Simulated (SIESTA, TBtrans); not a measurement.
# Transport through 13 atomic layers of GaAs(001), As-terminated, between Fe(100) leads (relaxed at zero bias, lead layers held), part 3 of 4

A study of how the conductance of 13 atomic layers of GaAs(001), As-terminated, between Fe(100) leads (relaxed at zero bias, lead layers held) changes with the level of theory. The current runs along the third cell vector; the first and last atoms are layers of the leads.

SIESTA 5.4.2 and TBtrans 5.4.2; PBE, numerical atomic orbitals (DZP), PseudoDojo norm-conserving files converted to PSML; other levels are named step by step (the session's first sound run).

So far. Step 3 (One principal layer of the lead): SIESTA lists orbital radii in bohr. The longest on the lead's atoms, 6.58 bohr, is 3.48 Å, so two such orbitals overlap up to 6.96 Å; the nearest atoms of layers two apart are 10.11 Å apart. The projectors of the pseudopotentials let the Hamiltonian reach a little farther than the overlap. Step 4 (Self-consistent junction, 0 V, case PBE, DZP, periodic): This run is periodic; the leads' self-energies come in only at the next step.

**5. Transmission at zero bias, case PBE, DZP, periodic**

This step: PBE, numerical atomic orbitals (DZP), PseudoDojo norm-conserving files converted to PSML; Hamiltonian of the periodic cell between leads' self-energies (TBtrans 5.4.2).

T(E) comes from the Green function of the saved Hamiltonian with both leads attached, energy by energy.

TBT.fdf

```
TS.Voltage 0 eV
TBT.HS DEV.TSHS
%block TBT.k
  8 0 0 0.0
  0 8 0 0.0
  0 0 1 0.0
%endblock TBT.k
%block TBT.Contour.line
  from -1.02 eV to 1.02 eV
  delta 0.04 eV
  method mid-rule
%endblock TBT.Contour.line
TBT.T.Bulk true
TBT.DOS.Gf true
TBT.T.Eig 3
TBT.Elecs.Eta 0.0001 eV
%include DEV.fdf
```

Run with:

```sh
OMP_NUM_THREADS=1 mpirun -n 8 tbtrans TBT.fdf > periodic.tbt0.out
```

Log:

```text
[set-up: chosen lines alone; mixer, timer, moment and ruler lines and repeats of a warning are left out throughout]
                           *  WELCOME TO TBtrans  *
reinit: Reading from file TBT.fdf
reinit: System Label: DEV
tbt: Number of transport k-points = 34
tbt: Electronic temperature (reference)             =  300.0000 K
tbt: No applied bias
tbt:           >> Electrodes <<
tbt: >> Left
tbt:   Chemical shift                               =    0.000000 eV
tbt:   Electronic temperature                       =  300.000000 K
tbt:   Electrode self-energy imaginary Eta          =  0.1000E-03 eV
tbt: >> Right
tbt:   Chemical shift                               =    0.000000 eV
tbt:   Electronic temperature                       =  300.000000 K
tbt:   Electrode self-energy imaginary Eta          =  0.1000E-03 eV
ts:              >> TBtrans contour <<
 Left principal cell is perfect!
 Right principal cell is perfect!
Region (23): [A]-device
  [ 13 -- 35 ]
  [ 1 -- 12 ]
  [ 13 -- 18 ]
  [ 36 -- 47 ]
  [ 28 -- 35 ]
Region (4): [TRI] device region
tbt: [memory] sum of electrode and sparse: 23.582 MB
tbt: Estimated file size of DEV.TBT_UP.nc: 5.871 MB
[...]
Currents (ensure entire Fermi function window):
Left -> Right, V [V] / I [A]:  0.00000     V /  0.00000     A
Left -> Right, V [V] / P [W]:  0.00000     V /  0.00000     W
[...]
tbt: Estimated file size of DEV.TBT_DN.nc: 5.871 MB
[...]
Currents (ensure entire Fermi function window):
Left -> Right, V [V] / I [A]:  0.00000     V /  0.00000     A
Left -> Right, V [V] / P [W]:  0.00000     V /  0.00000     W
```

Elapsed: 8.1 min, on 8 MPI ranks of Arm Neoverse V2, shared host; peak memory 0.69 GiB.

This step gave:

* transmission of spin up: 0.03600
* transmission of spin down: 0.02358
* open channels, spin up: 4.151
* open channels, spin down: 1.904
* conductance: 0.03703 G₀
* conductance per area: 1.79e13 S/m²

Each spin. Table of transmission by energy, zero at the Fermi level:

```csv
energy (eV),up,down
-1.000,0.0551,0.0332
-0.960,0.0442,0.0568
-0.880,0.0346,0.00469
-0.840,0.0331,0.00253
-0.800,0.0323,0.00191
-0.720,0.0322,0.00132
-0.680,0.0310,0.00213
-0.640,0.0291,0.00263
-0.560,0.0287,0.00327
-0.520,0.0293,0.00336
-0.440,0.0326,0.00294
-0.400,0.0340,0.00297
-0.360,0.0310,0.00302
-0.280,0.0269,0.00326
-0.240,0.0272,0.00500
-0.200,0.0277,0.00926
-0.120,0.0284,0.0617
-0.080,0.0325,0.0693
-0.040,0.0342,0.0453
0.000,0.0360,0.0236
0.040,0.0381,0.0447
0.080,0.0489,0.0271
0.120,0.0490,0.0212
0.200,0.0513,0.0686
0.240,0.0564,0.0465
0.280,0.0761,0.0156
0.360,0.0803,0.0103
0.400,0.0903,0.00974
0.440,0.0971,0.0101
0.520,0.117,0.0163
0.560,0.127,0.0247
0.640,0.147,0.0620
0.680,0.158,0.0764
0.720,0.171,0.0199
0.800,0.194,0.0651
0.840,0.204,0.0665
0.880,0.213,0.0848
0.960,0.235,0.0645
1.000,0.252,0.0685
```

At the mean Fermi level; k in fractions of b1, b2. Transmission by k, spin up:

```csv
k1,k2,weight,t
-0.375,0,0.03125,0.1444
-0.25,0,0.03125,0.08566
-0.125,0,0.03125,0.002644
0,0,0.01562,0.9438
0.5,0,0.01562,0.128
-0.375,0.125,0.03125,0.003032
-0.25,0.125,0.03125,0.003647
-0.125,0.125,0.03125,0.02998
0,0.125,0.03125,0.002559
0.125,0.125,0.03125,0.02998
0.25,0.125,0.03125,0.003647
0.375,0.125,0.03125,0.003032
0.5,0.125,0.03125,0.001297
-0.375,0.25,0.03125,1.11e-4
-0.25,0.25,0.03125,6.70e-4
-0.125,0.25,0.03125,0.003551
0,0.25,0.03125,0.08067
0.125,0.25,0.03125,0.003551
0.25,0.25,0.03125,6.70e-4
0.375,0.25,0.03125,1.11e-4
0.5,0.25,0.03125,5.95e-5
-0.375,0.375,0.03125,9.58e-5
-0.25,0.375,0.03125,1.15e-4
-0.125,0.375,0.03125,0.003087
0,0.375,0.03125,0.1429
0.125,0.375,0.03125,0.003087
0.25,0.375,0.03125,1.15e-4
0.375,0.375,0.03125,9.58e-5
0.5,0.375,0.03125,5.27e-5
-0.375,0.5,0.03125,5.72e-5
-0.25,0.5,0.03125,6.12e-5
-0.125,0.5,0.03125,0.001326
0,0.5,0.01562,0.1314
0.5,0.5,0.01562,8.68e-6
```

Mulliken DOS an atom, spin up over height of the atomic layer and energy from the Fermi level.

Values in states/eV, 12 rows by 16 columns, each cell a mean:
```
0.14 0.11 0.12 0.11 0.08 0.07 0.06 0.06 0.06 0.06 0.08 0.11 0.12 0.12 0.13 0.14
0.13 0.11 0.11 0.10 0.07 0.05 0.05 0.04 0.05 0.05 0.07 0.09 0.11 0.11 0.13 0.14
0.16 0.15 0.14 0.09 0.06 0.05 0.04 0.03 0.04 0.04 0.06 0.09 0.12 0.14 0.15 0.16
0.22 0.23 0.20 0.10 0.05 0.04 0.03 0.02 0.03 0.03 0.05 0.09 0.16 0.20 0.20 0.20
0.23 0.18 0.13 0.09 0.05 0.03 0.02 0.02 0.02 0.03 0.04 0.08 0.12 0.16 0.20 0.25
0.36 0.21 0.14 0.09 0.05 0.03 0.02 0.02 0.02 0.03 0.04 0.09 0.14 0.28 0.41 0.59
0.56 0.28 0.14 0.08 0.04 0.02 0.01 0.01 0.01 0.02 0.04 0.08 0.14 0.26 0.48 0.72
0.72 0.36 0.16 0.09 0.04 0.03 0.02 0.01 0.02 0.03 0.04 0.08 0.15 0.34 0.64 0.83
0.80 0.39 0.14 0.09 0.04 0.03 0.02 0.02 0.02 0.03 0.04 0.08 0.14 0.36 0.75 0.78
0.90 0.48 0.15 0.09 0.04 0.03 0.02 0.02 0.01 0.02 0.04 0.08 0.14 0.43 0.85 0.85
1.09 0.58 0.16 0.11 0.05 0.03 0.02 0.02 0.02 0.03 0.04 0.10 0.15 0.52 1.02 0.99
1.74 0.84 0.17 0.11 0.06 0.05 0.04 0.04 0.03 0.05 0.05 0.10 0.16 0.71 1.59 2.03
```
Columns: height of the atomic layer (Å) from 9.19 to 34.2 (not evenly spaced); rows upwards: energy from the Fermi level (eV) from -1 to 1.

At the mean Fermi level; k in fractions of b1, b2. Transmission by k, spin down:

```csv
k1,k2,weight,t
-0.375,0,0.03125,0.09289
-0.25,0,0.03125,0.01107
-0.125,0,0.03125,0.05064
0,0,0.01562,0.003845
0.5,0,0.01562,0.04377
-0.375,0.125,0.03125,0.01231
-0.25,0.125,0.03125,1.42e-4
-0.125,0.125,0.03125,1.27e-6
0,0.125,0.03125,0.04247
0.125,0.125,0.03125,1.27e-6
0.25,0.125,0.03125,1.42e-4
0.375,0.125,0.03125,0.01231
0.5,0.125,0.03125,2.60e-4
-0.375,0.25,0.03125,2.03e-5
-0.25,0.25,0.03125,0.003198
-0.125,0.25,0.03125,2.14e-4
0,0.25,0.03125,0.01111
0.125,0.25,0.03125,2.14e-4
0.25,0.25,0.03125,0.003198
0.375,0.25,0.03125,2.03e-5
0.5,0.25,0.03125,0.00113
-0.375,0.375,0.03125,0.1753
-0.25,0.375,0.03125,2.48e-5
-0.125,0.375,0.03125,0.01598
0,0.375,0.03125,0.08935
0.125,0.375,0.03125,0.01598
0.25,0.375,0.03125,2.48e-5
0.375,0.375,0.03125,0.1753
0.5,0.375,0.03125,9.25e-4
-0.375,0.5,0.03125,9.68e-4
-0.25,0.5,0.03125,6.35e-4
-0.125,0.5,0.03125,2.16e-4
0,0.5,0.01562,0.02886
0.5,0.5,0.01562,0.001002
```

Mulliken DOS an atom, spin down over height of the atomic layer and energy from the Fermi level.

Values in states/eV, 12 rows by 16 columns, each cell a mean:
```
0.54 0.65 0.13 0.12 0.10 0.07 0.07 0.06 0.07 0.07 0.10 0.12 0.13 0.56 0.55 0.56
0.32 0.55 0.13 0.09 0.05 0.04 0.04 0.03 0.04 0.04 0.05 0.08 0.13 0.49 0.36 0.37
0.24 0.50 0.12 0.06 0.03 0.02 0.02 0.02 0.02 0.02 0.03 0.05 0.11 0.44 0.27 0.32
0.22 0.51 0.11 0.05 0.02 0.01 0.01 0.01 0.01 0.01 0.02 0.05 0.11 0.46 0.27 0.23
0.35 0.92 0.29 0.26 0.16 0.09 0.05 0.03 0.04 0.07 0.12 0.21 0.25 0.76 0.41 0.21
0.38 0.91 0.24 0.19 0.09 0.07 0.04 0.05 0.04 0.06 0.08 0.16 0.21 0.79 0.45 0.27
0.79 1.38 0.29 0.21 0.10 0.06 0.04 0.03 0.03 0.05 0.09 0.18 0.25 1.10 0.82 0.35
0.52 0.56 0.11 0.08 0.03 0.02 0.02 0.01 0.01 0.01 0.02 0.06 0.10 0.42 0.49 0.50
0.59 0.50 0.08 0.04 0.01 0.01 0.01 0.00 0.00 0.01 0.01 0.04 0.08 0.44 0.61 0.63
0.76 0.65 0.09 0.04 0.01 0.01 0.00 0.00 0.00 0.01 0.01 0.04 0.08 0.57 0.80 0.93
0.83 0.62 0.07 0.03 0.01 0.01 0.01 0.01 0.01 0.01 0.01 0.03 0.06 0.54 0.87 1.06
0.95 0.67 0.07 0.05 0.04 0.06 0.05 0.08 0.05 0.06 0.04 0.05 0.06 0.57 0.99 1.13
```
Columns: height of the atomic layer (Å) from 9.19 to 34.2 (not evenly spaced); rows upwards: energy from the Fermi level (eV) from -1 to 1.

Each spin. The open channels of the lead by energy, zero at the Fermi level:

```csv
energy (eV),up,down
-1.000,5.86,4.54
-0.920,5.67,4.90
-0.800,5.20,5.10
-0.720,4.96,5.23
-0.600,4.90,5.10
-0.520,4.71,3.98
-0.440,4.46,3.67
-0.320,4.28,3.04
-0.240,4.59,2.40
-0.160,4.21,2.09
-0.040,3.96,1.90
0.000,4.15,1.90
0.040,4.03,1.84
0.160,2.86,1.47
0.240,2.23,1.34
0.320,2.24,1.47
0.440,1.95,1.66
0.520,2.17,1.81
0.600,2.17,2.31
0.720,2.17,2.31
0.800,2.17,2.56
0.920,2.17,3.18
1.000,2.17,3.99
```

Each spin; device region. Density of states against energy, zero at the Fermi level; read off at these points; values in states/eV:

```csv
energy (eV),up,down
-1.000,18.9,9.83
-0.920,15.9,10.3
-0.880,13.0,10.7
-0.800,10.6,8.94
-0.720,9.55,8.74
-0.640,8.90,9.32
-0.600,8.45,9.57
-0.520,8.06,7.09
-0.440,7.61,6.12
-0.360,7.34,6.26
-0.320,7.62,6.72
-0.240,7.08,4.91
-0.160,6.28,6.53
-0.120,6.12,18.9
-0.040,5.31,9.70
0.000,4.89,9.67
0.040,4.45,9.05
0.120,6.65,6.41
0.160,3.29,5.50
0.240,2.69,6.17
0.320,2.54,14.3
0.360,2.42,4.79
0.400,4.94,3.22
0.440,2.37,3.21
0.520,3.00,3.82
0.600,2.21,3.80
0.640,2.20,4.45
0.720,2.21,6.51
0.800,2.24,4.78
0.880,2.28,5.80
0.920,2.33,7.96
1.000,2.66,8.57
```

The eigenchannel transmission by energy, zero at the Fermi level:

```csv
energy (eV),channel 1 up,channel 2 up,channel 3 up,channel 1 down,channel 2 down
-1.000,0.0252,0.0185,0.0114,0.0290,0.00419
-0.920,0.0356,0.00880,0.00528,0.0103,0.00527
-0.840,0.0269,0.00431,0.00195,0.00191,6.2e-4
-0.760,0.0280,0.00346,8.6e-4,0.00126,3.2e-4
-0.680,0.0275,0.00303,4.8e-4,0.00195,1.8e-4
-0.600,0.0244,0.00285,3.1e-4,0.00288,9.7e-5
-0.520,0.0262,0.00288,2.2e-4,0.00330,5.6e-5
-0.440,0.0296,0.00276,1.7e-4,0.00289,4.2e-5
-0.360,0.0283,0.00254,1.3e-4,0.00297,4.5e-5
-0.280,0.0245,0.00232,1.1e-4,0.00321,4.1e-5
-0.200,0.0252,0.00236,9.0e-5,0.00901,2.6e-4
-0.120,0.0263,0.00203,9.0e-5,0.0615,1.3e-4
-0.040,0.0313,0.00279,5.8e-5,0.0447,5.3e-4
0.000,0.0328,0.00312,4.9e-5,0.0230,6.1e-4
0.040,0.0345,0.00350,4.7e-5,0.0444,2.7e-4
0.120,0.0445,0.00446,4.1e-5,0.0212,2.8e-5
0.200,0.0455,0.00575,2.6e-5,0.0685,8.3e-5
0.280,0.0682,0.00789,4.0e-5,0.0155,6.5e-5
0.360,0.0700,0.0103,4.2e-7,0.0102,4.5e-5
0.440,0.0831,0.0140,2.3e-8,0.0100,3.1e-5
0.520,0.0977,0.0197,2.1e-6,0.0162,2.1e-5
0.600,0.107,0.0287,4.3e-6,0.0374,8.4e-5
0.680,0.116,0.0425,7.7e-6,0.0764,4.7e-5
0.760,0.130,0.0533,1.0e-5,0.0365,4.6e-4
0.840,0.147,0.0572,1.2e-5,0.0664,1.0e-4
0.920,0.160,0.0624,1.4e-5,0.0917,3.4e-4
1.000,0.179,0.0730,1.6e-5,0.0667,0.00173
```

The conductance is 0.0370 G0. That is a thermal mean; T at the Fermi level itself gives 0.0298 G0, and T(E) is not smooth near it. The largest eigenchannels at the Fermi level pass 0.033, 0.023, 0.0031 and 6.1e-4 (means over the transverse mesh). By hand: With G0 = 2e²/h = 77.48 µS, G = 0.0370 × 77.48 µS = 2.87 µS, a resistance of 349 kΩ a cell. Per area that is a resistance of 0.0558 Ω µm². The largest transmission for spin up lies at normal incidence, 0.94. The largest transmission for spin down lies at k = (-0.38, 0.38), 0.18.

**6. Self-consistent junction, 0 V, case basis SZP**

This step: PBE, numerical atomic orbitals (SZP), PseudoDojo norm-conserving files converted to PSML; periodic run of the junction (SIESTA 5.4.2).

Changed here: basis SZP. A smaller basis is cheaper as a rule and a larger one more complete; the conductance shows what that is worth. The electrode was run again at this level first.

DEV.fdf

```
SystemLabel DEV
NumberOfAtoms 47
NumberOfSpecies 3
%block ChemicalSpeciesLabel
  1 26 Fe
  2 33 As
  3 31 Ga
%endblock ChemicalSpeciesLabel
LatticeConstant 1.0 Ang
%block LatticeVectors
  4.002224 0.000000 0.000000
  0.000000 4.002224 0.000000
  0.000000 0.000000 43.421556
%endblock LatticeVectors
AtomicCoordinatesFormat Ang
%block AtomicCoordinatesAndAtomicSpecies
  0.000000 0.000000 0.707500 1
  2.001112 2.001112 0.707500 1
  2.001112 0.000000 2.122500 1
  0.000000 2.001112 2.122500 1
  0.000000 0.000000 3.537500 1
  2.001112 2.001112 3.537500 1
  2.001112 0.000000 4.952500 1
  0.000000 2.001112 4.952500 1
  0.000000 0.000000 6.367500 1
  2.001112 2.001112 6.367500 1
  2.001112 0.000000 7.782500 1
  0.000000 2.001112 7.782500 1
  -0.000000 -0.000000 9.189261 1
  2.001112 2.001112 9.194773 1
  2.001112 0.000000 10.589354 1
  -0.000000 2.001111 10.653809 1
  0.000004 -0.000005 12.098840 2
  2.001111 -0.000001 13.737310 3
  2.001115 2.001111 15.175326 2
  0.000001 2.001111 16.652230 3
  0.000001 0.000000 18.096942 2
  2.001112 0.000002 19.552652 3
  2.001114 2.001113 21.002718 2
  0.000002 2.001112 22.453873 3
  0.000000 0.000000 23.909711 2
  2.001112 0.000001 25.354535 3
  2.001111 2.001113 26.833711 2
  -0.000001 2.001112 28.269334 3
  0.000024 -0.000007 29.907695 2
  2.001120 -0.000000 31.360481 1
  0.000003 2.001111 31.414796 1
  0.000003 0.000002 32.821342 1
  2.001112 2.001113 32.816036 1
  2.001113 0.000001 34.227278 1
  0.000001 2.001114 34.232411 1
  0.000000 0.000000 35.639056 1
  2.001112 2.001112 35.639056 1
  2.001112 0.000000 37.054056 1
  0.000000 2.001112 37.054056 1
  0.000000 0.000000 38.469056 1
  2.001112 2.001112 38.469056 1
  2.001112 0.000000 39.884056 1
  0.000000 2.001112 39.884056 1
  0.000000 0.000000 41.299056 1
  2.001112 2.001112 41.299056 1
  2.001112 0.000000 42.714056 1
  0.000000 2.001112 42.714056 1
%endblock AtomicCoordinatesAndAtomicSpecies
%block DM.InitSpin
  1 2.50
  2 2.50
  3 2.50
  4 2.50
  5 2.50
  6 2.50
  7 2.50
  8 2.50
  9 2.50
  10 2.50
  11 2.50
  12 2.50
  13 2.50
  14 2.50
  15 2.50
  16 2.50
  30 2.50
  31 2.50
  32 2.50
  33 2.50
  34 2.50
  35 2.50
  36 2.50
  37 2.50
  38 2.50
  39 2.50
  40 2.50
  41 2.50
  42 2.50
  43 2.50
  44 2.50
  45 2.50
  46 2.50
  47 2.50
%endblock DM.InitSpin
XC.Functional GGA
XC.Authors PBE
PAO.BasisSize SZP
PAO.EnergyShift 0.01 Ry
PAO.SplitNorm 0.15
Mesh.Cutoff 300 Ry
ElectronicTemperature 300 K
Spin polarized
MaxSCFIterations 200
SCF.MustConverge true
SCF.DM.Tolerance 0.0001
SCF.H.Tolerance 0.001 eV
SCF.Mixer.Method Pulay
SCF.Mixer.Weight 0.05
SCF.Mixer.History 10
WriteMullikenPop 1
%block kgrid.MonkhorstPack
  6 0 0 0.0
  0 6 0 0.0
  0 0 2 0.0
%endblock kgrid.MonkhorstPack
%block TS.Elecs
  Left
  Right
%endblock TS.Elecs
%block TS.Elec.Left
  HS ELEC.TSHS
  DM-init bulk
  chemical-potential Left
  semi-inf-direction -A3
  electrode-position 1
  bulk true
  Eta 0.0001 eV
  Out-of-core true
  tbt.Out-of-core false
%endblock TS.Elec.Left
%block TS.Elec.Right
  HS ELEC.TSHS
  DM-init bulk
  chemical-potential Right
  semi-inf-direction +A3
  electrode-position end -1
  bulk true
  Eta 0.0001 eV
  Out-of-core true
  tbt.Out-of-core false
%endblock TS.Elec.Right
%block TS.ChemPots
  Left
  Right
%endblock TS.ChemPots
%block TS.ChemPot.Left
  mu V/2
  contour.eq
    begin
      C-Left
      T-Left
    end
%endblock TS.ChemPot.Left
%block TS.Contour.C-Left
  part circle
  from -110.0 eV + V/2 to -10 kT + V/2
  points 40
  method g-legendre
%endblock TS.Contour.C-Left
%block TS.Contour.T-Left
  part tail
  from prev to inf
  points 10
  method g-fermi
%endblock TS.Contour.T-Left
%block TS.ChemPot.Right
  mu -V/2
  contour.eq
    begin
      C-Right
      T-Right
    end
%endblock TS.ChemPot.Right
%block TS.Contour.C-Right
  part circle
  from -110.0 eV - V/2 to -10 kT - V/2
  points 40
  method g-legendre
%endblock TS.Contour.C-Right
%block TS.Contour.T-Right
  part tail
  from prev to inf
  points 10
  method g-fermi
%endblock TS.Contour.T-Right
TS.Elecs.Neglect.Principal true
TS.Contours.Eq.Pole 2.5 eV
%block TS.Contours.nEq
  neq
%endblock TS.Contours.nEq
%block TS.Contour.nEq.neq
  part line
  from -|V|/2 - 5 kT to |V|/2 + 5 kT
  delta 0.02 eV
  method mid-rule
%endblock TS.Contour.nEq.neq
Diag.ParallelOverK true
SaveElectrostaticPotential true
DM.UseSaveDM true
SolutionMethod diagon
TS.HS.Save true
```

Run with:

```sh
OMP_NUM_THREADS=1 mpirun -n 8 siesta DEV.fdf > szp.scf0.out
```

Log:

```text
[...]
initatomlists: Number of atoms, orbitals, and projectors:     47   624   846
siesta: k-grid: Number of k-points = 46
Attempting to read DM from file... Failed...
InitMesh: MESH = 48 x 48 x 480 = 1105920
[...]
iscf     Eharris(eV)        E_KS(eV)     FreeEng(eV)     dDmax    Ef(eV) dHmax(eV)
[...]
scf:   72  -148583.897601  -148583.897602  -148583.988541  0.000080 -3.812293  0.001382
   scf:   73  -148583.897598  -148583.897600  -148583.988541  0.000048 -3.812296  0.001042
   scf:   74  -148583.897612  -148583.897606  -148583.988542  0.000202 -3.812291  0.000712
   scf:   75  -148583.897615  -148583.897610  -148583.988543  0.000080 -3.812286  0.000534
[...]
SCF Convergence by DM+H criterion
max |DM_out - DM_in|         :     0.0000796783
max |H_out - H_in|      (eV) :     0.0005343682
SCF cycle converged after 75 iterations
siesta:         Total = -148583.897610
siesta:         Fermi =      -3.812286
Job completed
```

It took 16 min on 8 MPI ranks; peak memory 2.7 GiB.

This step gave:

* free energy: -148583.9885 eV
* Fermi energy: -3.812 eV
* orbitals: 624

(Part 3 of 4 ends here.)

[Logs are printed without paths, hosts, clocks, repeated set-up lines and the standing remarks that a program may print on its own settings, such as how far it seeks lower states.]

[Hosts, paths, dates, database ids (printed as entryN), source tags and the programs' standing remarks are cut or masked in the printed files.]

[The hand estimate by Mott's formula is printed only where it lies within 25 % of the full integral.]
